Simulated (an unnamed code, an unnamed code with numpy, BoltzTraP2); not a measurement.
**CsH (invented, started as zincblende): band edges, effective masses and transport**

Aim: where do the bands of CsH (invented, started as zincblende) have their extrema, how heavy are electrons and holes, and what Seebeck coefficient follows?

Main program and level: unnamed code; DFT PBE, scalar-relativistic, plane waves, PAW.

Most raw output is cut from this account.

### Step 1. Starting point

Symmetry: F-43m, No. 216, cubic system. The conventional cell has a = 6.664 Å, b = 6.664 Å, c = 6.664 Å, α = 90.00°, β = 90.00°, γ = 90.00°. Cs has 4 H at 2.89 Å nearest. Nearest to H lie 4 Cs at 2.89 Å. Farther neighbours are not listed.

Structure file:

```cif
data_structure
_symmetry_space_group_name_H-M 'P 1'
_symmetry_Int_Tables_number 1
_cell_length_a 4.7125
_cell_length_b 4.7125
_cell_length_c 4.7125
_cell_angle_alpha 60.000
_cell_angle_beta 60.000
_cell_angle_gamma 60.000
_cell_volume 74.00
loop_
_atom_site_label
_atom_site_type_symbol
_atom_site_fract_x
_atom_site_fract_y
_atom_site_fract_z
_atom_site_occupancy
Cs1 Cs 0.00000 0.00000 0.00000 1
H2 H 0.75000 0.75000 0.75000 1
```

### Step 2. A first look on a coarse mesh

A cheap first run: it tells metal from semiconductor and sets the mesh and the occupations of what follows.

File input.yaml:

```yaml
crystal:
  lattice:
    - [0.0, 3.33223, 3.33223]
    - [3.33223, 0.0, 3.33223]
    - [3.33223, 3.33223, 0.0]
  atoms:
    - { symbol: Cs, position: [0.0, 0.0, 0.0] }
    - { symbol: H, position: [0.75, 0.75, 0.75] }
kpoints:
  mp_grid: { grid: [6, 6, 6] }
hamiltonian:
  xc: pbe
scf:
  occupations: { method: gaussian, width: 0.1 }
output:
  forces: true
  stress: true
  eigenvalues: true
```

Launch:

```
$ dft run input.yaml --threads 2 --pin off --max-ram 5120MiB --backend cpu --events-out ev --progress --plain --runs-dir out
```

Run time: 1.5 s. Hardware: 2 threads of Arm Neoverse N1, shared host; peak memory 0.29 GiB.

This step gave:

| Property | Result |
| --- | --- |
| free energy | -5686.8080 eV |
| pressure | 1.231 GPa |
| energy per atom | -2843.4040 eV |
| volume per atom | 37.00 Å³ |
| VBM k | 0.1667, -0.5, -0.3333 |
| CBM k | 0, -0.5, -0.5 |
| gap on the ground-state mesh | 2.773 eV |
| direct gap on the ground-state mesh | 2.841 eV |

The cell starts compressed (1.2 GPa), and the mesh shows a gap of 2.77 eV.

### Step 3. Relaxing the structure

Band edges move by tens of meV for each per cent of volume, so cell and ions are relaxed before anything is read from the bands.

input.yaml, the sections that differ from step 2:

```yaml
scf:
  occupations: { method: gaussian, width: 0.02 }
relax:
  adjacent_minimum: "off"
  f_tol: 0.005
  max_steps: 80
  cell: { stress_tol: 0.05 }
# crystal, kpoints, hamiltonian, output: as in step 2
```

It took 7.4 s on 2 threads; peak memory 0.33 GiB; 14 s of CPU time.

The steps of the relaxation:

```tsv
step	energy less that of the first step (eV)	largest force component (eV/Å)	pressure (GPa)	volume (Å³)
1	0.0000	0.0000	1.23	74.00
2	-0.0284	0.0000	0.58	79.26
3	-0.0380	0.0000	0.08	84.52
4	-0.0381	0.0000	0.01	85.40
5*	-0.0404	0.0000	0.03	85.40
```

Relaxation steps marked * repeat the geometry before them on a plane-wave basis chosen anew for their cell, so energy and pressure can jump there.

The run keeps the 24 symmetry operations that it works with, so distortions that break them were not tested.

```tsv
conventional cell, symmetrised	before	after	change
a (Å)	6.664	6.991	+4.9 %
b (Å)	6.664	6.991	+4.9 %
c (Å)	6.664	6.991	+4.9 %
volume (Å³/atom)	37.00	42.70	+15.4 %
```

Final coordinates:

```
Cs H
1.0
     0.00000    3.49526    3.49526
     3.49526    0.00000    3.49526
     3.49526    3.49526    0.00000
Cs H
1 1
Cartesian
  0.0000 0.0000 0.0000
  5.2429 5.2429 5.2429
```

This step gave:

```yaml
free_energy: -5686.8484 eV
pressure: 0.02745 GPa
energy_per_atom: -2843.4242 eV
volume_per_atom: 42.70 Å³
gap_on_the_ground_state_mesh: 2.881 eV
direct_gap_on_the_ground_state_mesh: 2.909 eV
```

The relaxation ends with a pressure of 0.03 GPa.

### Step 4. Relaxing the structure

This relaxation starts from the cell in which the run before ended, with a plane-wave basis chosen for that cell.

input.yaml, the sections that differ from step 3:

```yaml
crystal:
  lattice:
    - [0.0, 3.4952577707, 3.4952577707]
    - [3.4952577707, 0.0, 3.4952577707]
    - [3.4952577707, 3.4952577707, 0.0]
  atoms:
    - { symbol: Cs, position: [0.0, 0.0, 0.0] }
    - { symbol: H, position: [0.75, 0.75, 0.75] }
output:
  forces: true
  stress: true
  eigenvalues: true
  write_density: true
  write_potential: true
  elf: true
  volumetric_format: npy
# kpoints, hamiltonian, scf, relax: as in step 3
```

The job ended after 3.4 s (2 threads; peak memory 0.33 GiB; 6.4 s of CPU time).

Little changed from the start: no atom moved by 0.005 Å and no cell edge by 0.1 %.

### Step 5. Tighter thresholds

The runs that follow take small differences, which need a base closer to rest than an ordinary relaxation gives.

input.yaml, the sections that differ from step 4:

```yaml
scf:
  occupations: { method: fixed }
output:
  forces: true
  stress: true
  eigenvalues: true
relax:
  adjacent_minimum: "off"
  f_tol: 0.001
  max_steps: 60
  cell: { stress_tol: 0.01 }
# crystal, kpoints, hamiltonian: as in step 4
```

The job ended after 6.3 s (2 threads; peak memory 0.32 GiB; 12 s of CPU time).

Step by step:

```tsv
step	energy less that of the first step (eV)	largest force component (eV/Å)	pressure (GPa)	volume (Å³)
1	0.0000	0.0000	0.03	85.40
2	0.0000	0.0000	0.02	85.54
3	0.0000	0.0000	0.00	85.76
4*	0.0000	0.0000	0.00	85.76
```

Relaxation steps marked * repeat the geometry before them on a plane-wave basis chosen anew for their cell, so energy and pressure can jump there.

The run keeps the 24 symmetry operations that it works with, so distortions that break them were not tested.

```tsv
conventional cell, symmetrised	before	after	change
a (Å)	6.991	7.000	+0.1 %
b (Å)	6.991	7.000	+0.1 %
c (Å)	6.991	7.000	+0.1 %
volume (Å³/atom)	42.70	42.88	+0.4 %
```

Final coordinates:

```xyz
2
Lattice="0.0000 3.5001 3.5001 3.5001 0.0000 3.5001 3.5001 3.5001 0.0000" Properties=species:S:1:pos:R:3 pbc="T T T"
Cs    0.0000    0.0000    0.0000
H     5.2501    5.2501    5.2501
```

Numbers from this step:

| Quantity | Value |
| --- | --- |
| pressure | 5.40e-4 GPa |
| volume per atom | 42.88 Å³ |
| gap on the ground-state mesh | 2.883 eV |
| direct gap on the ground-state mesh | 2.911 eV |

The cell grew by 0.4 % in volume.

### Step 6. Band mesh and path

Transport needs the bands over the whole zone. They are solved at fixed density on 16×16×16 points, with empty bands.

File input.yaml:

```yaml
crystal:
  lattice:
    - [0.0, 3.5000904985, 3.5000904985]
    - [3.5000904985, 0.0, 3.5000904985]
    - [3.5000904985, 3.5000904985, 0.0]
  atoms:
    - { symbol: Cs, position: [0.0, 0.0, 0.0] }
    - { symbol: H, position: [0.75, 0.75, 0.75] }
kpoints:
  mp_grid: { grid: [6, 6, 6] }
  band_path:
    path:
      - [[0.0, 0.0, 0.0], [-0.5, -0.5, 0.0], [-0.375, -0.375, 0.25]]
      - [[-0.375, 0.0, 0.375], [0.0, 0.0, 0.0], [0.0, 0.0, 0.5], [-0.5, -0.25, 0.25], [-0.5, -0.5, 0.0]]
    npoints: 8
hamiltonian:
  xc: pbe
scf:
  occupations: { method: gaussian, width: 0.01 }
  n_extra_bands: 8
output:
  eigenvalues: true
  boltztrap: { nscf_kmesh: [16, 16, 16] }
checkpoint:
  read: start.run
  write: ck
  compress: false
  write_wavefunctions: false
  write_every: 100000
```

Elapsed: 13 s, on 2 threads; peak memory 0.33 GiB.

Electronic bands along the path, in eV, zero at the Fermi level of the run; v1 is the highest filled band, c1 the lowest empty one:

```tsv
point	v1	c1	c2	c3	c4
Γ	-2.49	2.72	3.64	3.64	3.64
halfway	-1.89	1.65	3.51	4.30	4.30
X	-1.47	1.44	2.90	6.06	6.06
halfway	-1.46	1.58	2.87	5.37	5.51
U	-1.46	1.93	2.77	4.75	4.99
jump to K	-1.46	1.93	2.77	4.75	4.99
halfway	-1.88	1.87	3.38	4.17	4.40
Γ	-2.49	2.72	3.64	3.64	3.64
halfway	-2.04	1.92	3.81	3.81	4.97
L	-1.72	2.20	3.58	3.58	4.85
halfway	-1.56	2.28	2.69	4.02	5.35
W	-1.43	2.11	2.82	3.69	6.32
halfway	-1.45	1.70	2.86	4.60	6.18
X	-1.47	1.44	2.90	6.06	6.06
```

The path shows an indirect gap of 2.87 eV (valence top at W, conduction bottom at X). The least direct gap is 2.91 eV.

### Step 7. Curvature at the band edges

The curvature is taken from levels at small steps around each extremum, in 13 directions and at two step lengths.

input.yaml, the sections that differ from step 6:

```yaml
kpoints:
  mp_grid: { grid: [6, 6, 6] }
output:
  eigenvalues: true
  eigenstates:
    kpoints:
      - [0.0, -0.5, -0.5]
      - [0.0, -0.495543546, -0.495543546]
      - [0.004456454, -0.5, -0.495543546]
      - [0.004456454, -0.495543546, -0.5]
      - [0.003151189, -0.496848811, -0.493697623]
      - [-0.003151189, -0.496848811, -0.5]
      - [0.003151189, -0.493697623, -0.496848811]
      - [-0.003151189, -0.5, -0.496848811]
      [... 98 more points cut here ...]
# crystal, hamiltonian, scf, checkpoint: as in step 6
```

Elapsed: 9 s, on 2 threads; peak memory 0.32 GiB; 18 s of CPU time.

Numbers from this step:

| Property | Result |
| --- | --- |
| gap | 2.873 eV |
| least direct gap at the extrema | 2.911 eV |

Principal masses from central differences at 0.008 and 0.03 1/Å; none where several bands meet, where no mass tensor could be fitted or where the gap at the point is too small for a parabola. Band extrema:

```tsv
band	point	k1	k2	k3	valleys in the zone	degeneracy	E - E_VBM (eV)	direct gap there (eV)	m1 (m_e)	m2 (m_e)	m3 (m_e)	DOS mass of one valley (m_e)	conductivity mass (m_e)	non-parabolicity (1/eV)
conduction	X	0	-0.5	-0.5	3	1	2.873	2.911	0.695	0.695	3.17	1.15	0.939	-
valence	W	0.25	-0.5	-0.25	6	1	0	3.538	2.77	2.77	7.35	3.83	3.5	-
```

Cartesian directions of the cell. Directional masses, by row:

```tsv
band	point	branch from the edge	offset from the edge (eV)	m along 100 (m_e)	m along 010 (m_e)	m along 001 (m_e)	m along 110 (m_e)	m along 101 (m_e)	m along 011 (m_e)	m along 111 (m_e)
conduction	X	1	0	3.18	0.695	0.695	1.14	1.14	0.695	0.939
valence	W	1	0	2.78	7.35	2.78	4.02	2.76	4.02	3.5
```

The band alignment (eV, zero at the valence-band maximum):

```tsv
	energy (eV)
conduction X	2.87
valence W	0.00
```

The refined gap is 2.873 eV, 10 meV under the value on the ground-state mesh, which misses an extremum. Spin–orbit coupling is left out, and with these heavy atoms it can move the edges and change the masses.

### Step 8. Transport from the interpolated bands

The bands are interpolated by star functions and summed on a fine mesh. With rigid bands and one relaxation time τ, the Seebeck coefficient is free of τ and the conductivities scale with it.

This step: DFT PBE, scalar-relativistic, plane waves, PAW (unnamed code with numpy post-processing).

This step gave:

- hole density-of-states mass at 300 K: 15.7 m_e, all valleys
- electron density-of-states mass at 300 K: 2.59 m_e, all valleys; rough where light
- gap used: 2.873 eV

Rigid bands, constant relaxation time; rows that the mesh does not resolve are left out; x, y and z agree. Transport, by row, the first 40 of 48 rows:

```tsv
T (K)	doping (cm^-3, + holes)	mu - E_VBM (eV)	S x (uV/K)	sigma/tau x (1/(Ω m s))	kappa_e/tau x (W/(m K s))	S² sigma/tau x (W/(m K² s))	R_H, B along z (cm³/C)	Lorenz number (1e-8 V²/K²)	conductivity mass (m_e)	minority/majority carriers	mean S with tau ~ 1/DOS (uV/K)
300	-1.00e21	3.001	-78.9	2.65e19	1.74e14	1.65e11	-0.00528	2.19	1.06	6.00e-51	-51.1
300	-3.00e20	2.924	-148.5	8.30e18	5.04e13	1.83e11	-0.0176	2.03	1.02	4.00e-49	-107.5
300	-1.00e20	2.88	-229.1	2.81e18	1.64e13	1.48e11	-0.0531	1.94	1	6.40e-48	-180.4
300	-3.00e19	2.844	-327	8.51e17	4.85e12	9.10e10	-0.177	1.9	0.994	8.90e-47	-275
300	-1.00e19	2.813	-419.9	2.84e17	1.61e12	5.01e10	-0.532	1.89	0.991	8.50e-46	-366.9
300	-3.00e18	2.782	-523.1	8.54e16	4.82e11	2.34e10	-1.77	1.88	0.99	9.70e-45	-469.6
300	-1.00e18	2.753	-617.5	2.85e16	1.61e11	1.09e10	-5.32	1.88	0.99	8.80e-44	-564
300	-1.00e17	2.693	-815.9	2.85e15	1.61e10	1.89e9	-53.2	1.88	0.99	8.80e-42	-762.3
300	1.00e17	0.2496	1018	5.82e14	2.22e9	6.03e8	30.8	1.27	4.84	8.80e-42	1026
300	1.00e18	0.19	819.4	5.82e15	2.22e10	3.91e9	3.08	1.27	4.84	8.80e-44	827.4
300	3.00e18	0.1616	724.8	1.75e16	6.66e10	9.18e9	1.03	1.27	4.84	9.80e-45	732.8
300	1.00e19	0.1305	621	5.82e16	2.22e11	2.25e10	0.308	1.27	4.84	8.80e-46	629.1
300	3.00e19	0.1019	526.3	1.75e17	6.66e11	4.84e10	0.102	1.27	4.84	9.70e-47	534.6
300	1.00e20	0.0704	422.6	5.81e17	2.23e12	1.04e11	0.0305	1.28	4.85	8.60e-48	431.5
300	3.00e20	0.0407	328	1.74e18	6.72e12	1.87e11	0.00996	1.29	4.87	9.10e-49	338.4
300	1.00e21	0.0051	224.1	5.72e18	2.29e13	2.87e11	0.00278	1.33	4.93	6.90e-50	239
600	-1.00e21	2.983	-138.5	2.54e19	2.97e14	4.87e11	-0.00525	1.95	1.11	3.00e-25	-95
600	-3.00e20	2.886	-227.2	7.91e18	8.77e13	4.09e11	-0.0176	1.85	1.07	6.40e-24	-178.2
600	-1.00e20	2.819	-316.8	2.67e18	2.90e13	2.68e11	-0.0529	1.81	1.06	7.10e-23	-265
600	-3.00e19	2.753	-418.7	8.04e17	8.67e12	1.41e11	-0.176	1.8	1.05	8.50e-22	-365.7
600	-1.00e19	2.695	-512.8	2.68e17	2.89e12	7.06e10	-0.529	1.79	1.05	7.80e-21	-459.4
600	-3.00e18	2.633	-616.3	8.05e16	8.65e11	3.06e10	-1.76	1.79	1.05	8.70e-20	-562.9
600	-1.00e18	2.576	-710.9	2.68e16	2.88e11	1.36e10	-5.29	1.79	1.05	7.90e-19	-657.5
600	-1.00e17	2.457	-909.3	2.68e15	2.88e10	2.22e9	-52.9	1.79	1.05	7.90e-17	-855.8
600	1.00e17	0.5394	1058	5.35e14	3.28e9	5.99e8	16.7	1.02	5.27	7.90e-17	1084
600	1.00e18	0.4204	859.5	5.35e15	3.28e10	3.95e9	1.67	1.02	5.27	7.90e-19	885.1
600	3.00e18	0.3636	764.8	1.60e16	9.85e10	9.39e9	0.557	1.02	5.27	8.70e-20	790.4
600	1.00e19	0.3013	661	5.35e16	3.28e11	2.34e10	0.167	1.02	5.27	7.90e-21	686.7
600	3.00e19	0.2443	566.3	1.60e17	9.86e11	5.15e10	0.0554	1.02	5.27	8.70e-22	592
600	1.00e20	0.1816	462.4	5.34e17	3.29e12	1.14e11	0.0165	1.03	5.27	7.80e-23	488.2
600	3.00e20	0.1234	367.4	1.60e18	9.93e12	2.16e11	0.00534	1.03	5.29	8.40e-24	393.4
600	1.00e21	0.056	262.2	5.29e18	3.37e13	3.64e11	0.00144	1.06	5.33	6.90e-25	289.2
900	-1.00e21	2.95	-180.1	2.37e19	3.63e14	7.70e11	-0.00518	1.7	1.19	1.50e-16	-129.6
900	-3.00e20	2.83	-275.6	7.39e18	1.10e14	5.62e11	-0.0174	1.66	1.14	2.40e-15	-222.6
900	-1.00e20	2.736	-367.7	2.49e18	3.68e13	3.37e11	-0.0525	1.64	1.13	2.40e-14	-313.6
900	-3.00e19	2.64	-470.5	7.50e17	1.10e13	1.66e11	-0.175	1.64	1.13	2.70e-13	-415.9
900	-1.00e19	2.554	-564.9	2.50e17	3.68e12	7.99e10	-0.525	1.64	1.13	2.50e-12	-510.2
900	-3.00e18	2.461	-668.6	7.51e16	1.11e12	3.36e10	-1.75	1.63	1.13	2.80e-11	-613.8
900	-1.00e18	2.375	-763.2	2.50e16	3.68e11	1.46e10	-5.25	1.63	1.13	2.50e-10	-708.4
900	-1.00e17	2.197	-961.6	2.50e15	3.68e10	2.32e9	-52.5	1.63	1.13	2.50e-8	-906.8
```

Mean of the diagonal. The Seebeck coefficient by p-type doping:

```tsv
p-type doping (cm^-3)	300 K (μV/K)	600 K (μV/K)	900 K (μV/K)
1.0e17	1018	1058	1074
1.0e18	819	860	876
3.0e18	725	765	781
1.0e19	621	661	677
3.0e19	526	566	582
1.0e20	423	462	478
3.0e20	328	367	383
1.0e21	224	262	278
```

The density of states has structure finer than the step of the table below, so its rows give means over 0.2 eV, whole bins alone (the curve runs from -1.5 to 4.36 eV). Peaks (eV: height): -0.04: 8.45, 3.32: 4.27, 4.30: 4.09.

Table of density of states by energy, zero at the valence-band maximum; means over each step:

```tsv
energy (eV)	density of states (states/eV/cell)
-1.2	0
-1.0	0.127
-0.8	0.391
-0.6	0.747
-0.4	1.63
-0.2	4.02
0.0	3.08
0.2	0
0.4	0
0.6	0
0.8	0
1.0	0
1.2	0
1.4	0
1.6	0
1.8	0
2.0	0
2.2	0
2.4	0
2.6	0
2.8	0.0352
3.0	0.971
3.2	2.18
3.4	3.21
3.6	2.98
3.8	0.601
4.0	1.11
4.2	3.22
```

Settings: bands on 16×16×16 points, 940 star functions (5 a point), sums on 99×99×99; no shift of the gap.

The thermal density-of-states mass of electrons, 2.6 mₑ, agrees with 2.4 mₑ from the curvature and the valley count.

### Step 9. The same bands in BoltzTraP2

A public code on the same bands checks the own sums.

This step: DFT PBE, scalar-relativistic, plane waves, PAW; rigid bands, constant relaxation time (BoltzTraP2 26.3.1).

Launch:

```
$ btp2 -vv -n 2 interpolate -m 8 -e -0.2 -E 0.2 boltztrap.boltztrap
$ btp2 -vv -n 2 integrate interpolation.bt2 250:800:250
```

Wall time 8 s (2 threads); peak memory 0.53 GiB.

Resolved: 1.6 or more steps of the interpolation mesh to the thermal or Fermi wavevector, and some 400 points in the thermal shell; interpolated between the rows of .condtens and .halltens to the stated doping; x, y and z agree. Transport, by row:

```tsv
T (K)	doping (cm^-3, + holes)	mu - E_VBM (eV)	S x (uV/K)	sigma/tau x (1/(Ω m s))	kappa_e/tau x (W/(m K s))	R_H xyz, B along z (cm³/C)	resolved by the mesh
250	-1.00e21	3.003	-67.5	2.67e19	1.48e14	-0.00526	yes
250	-3.00e20	2.928	-129.6	8.34e18	4.36e13	-0.0176	yes
250	-1.00e20	2.888	-205.2	2.85e18	1.42e13	-0.0528	yes
250	-3.00e19	2.856	-300.8	8.69e17	4.16e12	-0.175	yes
250	-1.00e19	2.83	-393.1	2.91e17	1.38e12	-0.525	yes
250	-1.00e18	2.78	-590.5	2.92e16	1.37e11	-5.25	yes
250	1.00e18	0.1534	805.1	5.96e15	2.00e10	3.37	yes
250	1.00e19	0.1038	606.8	5.96e16	2.01e11	0.336	yes
250	3.00e19	0.08	512.2	1.79e17	6.03e11	0.112	yes
250	1.00e20	0.0536	408.7	5.94e17	2.01e12	0.0333	yes
250	3.00e20	0.0286	314.5	1.77e18	6.04e12	0.0108	yes
250	1.00e21	-0.0019	211.8	5.82e18	2.04e13	0.003	yes
500	-1.00e21	2.991	-121	2.59e19	2.61e14	-0.00526	yes
500	-3.00e20	2.901	-205.5	8.06e18	7.67e13	-0.0176	yes
500	-1.00e20	2.842	-293.2	2.72e18	2.53e13	-0.0529	yes
500	-3.00e19	2.786	-394.2	8.22e17	7.56e12	-0.176	yes
500	-1.00e19	2.738	-488	2.74e17	2.52e12	-0.529	yes
500	-1.00e18	2.638	-686	2.75e16	2.51e11	-5.29	yes
500	1.00e18	0.3423	850.2	5.50e15	2.99e10	2.1	yes
500	1.00e19	0.2431	651.8	5.50e16	3.01e11	0.209	yes
500	3.00e19	0.1956	557.1	1.65e17	9.03e11	0.0697	yes
500	1.00e20	0.1433	453.3	5.50e17	3.02e12	0.0207	yes
500	3.00e20	0.0945	358.2	1.64e18	9.10e12	0.00676	yes
500	1.00e21	0.0378	253.3	5.43e18	3.10e13	0.00186	yes
750	-1.00e21	2.968	-161.3	2.46e19	3.38e14	-0.00521	yes
750	-3.00e20	2.86	-254	7.68e18	1.02e14	-0.0175	yes
750	-1.00e20	2.78	-345	2.59e18	3.38e13	-0.0527	yes
750	-3.00e19	2.699	-447.4	7.79e17	1.01e13	-0.176	yes
750	-1.00e19	2.627	-541.7	2.60e17	3.38e12	-0.527	yes
750	-1.00e18	2.478	-739.9	2.60e16	3.37e11	-5.27	yes
750	1.00e18	0.5395	868.7	5.15e15	3.59e10	1.02	yes
750	1.00e19	0.3906	670.3	5.15e16	3.60e11	0.102	yes
750	3.00e19	0.3195	575.6	1.54e17	1.08e12	0.0338	yes
750	1.00e20	0.2411	471.7	5.14e17	3.61e12	0.00999	yes
750	3.00e20	0.1686	376.6	1.54e18	1.09e13	0.00317	yes
750	1.00e21	0.0854	271.3	5.08e18	3.69e13	7.78e-4	yes
```

### Step 10. Transport again, with the gap or the interpolation changed

Another number of star functions tests whether the interpolation has settled.

This step: DFT PBE, scalar-relativistic, plane waves, PAW (unnamed code with numpy post-processing).

Mean of the diagonal. Seebeck coefficient against n-type doping:

```tsv
n-type doping (cm^-3)	300 K (μV/K)	600 K (μV/K)	900 K (μV/K)
1.0e17	-816	-909	-962
1.0e18	-618	-711	-763
3.0e18	-523	-616	-669
1.0e19	-420	-513	-565
3.0e19	-327	-419	-470
1.0e20	-229	-317	-368
3.0e20	-148	-227	-276
1.0e21	-78.9	-138	-180
```

Mean of the diagonal. Table of Seebeck coefficient by p-type doping:

```tsv
p-type doping (cm^-3)	300 K (μV/K)	600 K (μV/K)	900 K (μV/K)
1.0e17	1018	1058	1074
1.0e18	820	860	876
3.0e18	725	765	781
1.0e19	621	661	677
3.0e19	526	566	582
1.0e20	423	462	478
3.0e20	328	367	383
1.0e21	224	262	278
```

Settings: bands on 16×16×16 points, 2154 star functions (12 a point), sums on 120×120×120; no shift of the gap.

For p-type 1e18 cm⁻³ at 900 K the Seebeck coefficient goes from 876 to 876 µV/K.

### Step 11. What came out

| Item | Value |
| --- | --- |
| gap | 2.873 eV, indirect |
| valence-band maximum | W |
| conduction-band minimum | X |
| electron masses (mₑ) | 0.695, 0.695, 3.17 |
| electron valleys | 3 |
| hole masses (mₑ) | 2.77, 2.77, 7.35 |
| hole valleys | 6 |
| Seebeck coefficient at 300 K, n-type 1e19 cm⁻³ (x, y, z) | -420, -420, -420 µV/K |
| Seebeck coefficient at 300 K, p-type 1e19 cm⁻³ (x, y, z) | 621, 621, 621 µV/K |

In words: CsH (invented, started as zincblende) has an indirect gap of 2.87 eV at this level, from W to X, with conductivity masses of 0.94 mₑ (from the curvature) for electrons and 3.5 mₑ for holes. The conduction valley is strongly anisotropic: its heaviest mass is 4.6 times its lightest. At 1e20 cm⁻³ and 300 K the power factor over τ is larger for electrons, by a factor of 1.4; equal relaxation times are assumed, which favours heavy bands. Between 1e17 and 1e18 cm⁻³ the Seebeck coefficient of holes falls by 198 µV/K, the (k/e) ln 10 = 198 µV/K a decade of a non-degenerate gas. At 300 K and 1e18 cm⁻³ the holes give a Lorenz number of 1.27e-8 V²/K², against 1.86e-8 for one parabolic band: bands that are flat along one direction or narrow against kT pull it down (1.49e-8 in two dimensions). Holes this heavy tend to trap themselves as small polarons, for which band transport fails. Semilocal functionals usually give gaps that are too small, and light masses that are too light along with them. Spin–orbit coupling is left out, which can shift and split bands of the heavier elements. The structure was built on a prototype and is not known to exist; its stability against other structures was not tested.

[Launcher and loader lines and one remark on files are left out of these logs.]

[Logs are printed without paths, hosts, clocks, repeated set-up lines and the standing remarks that a program may print on its own settings, such as how far it seeks lower states.]

[Hosts, paths, dates, database ids (printed as entryN), source tags and the programs' standing remarks are cut or masked in the printed files.]
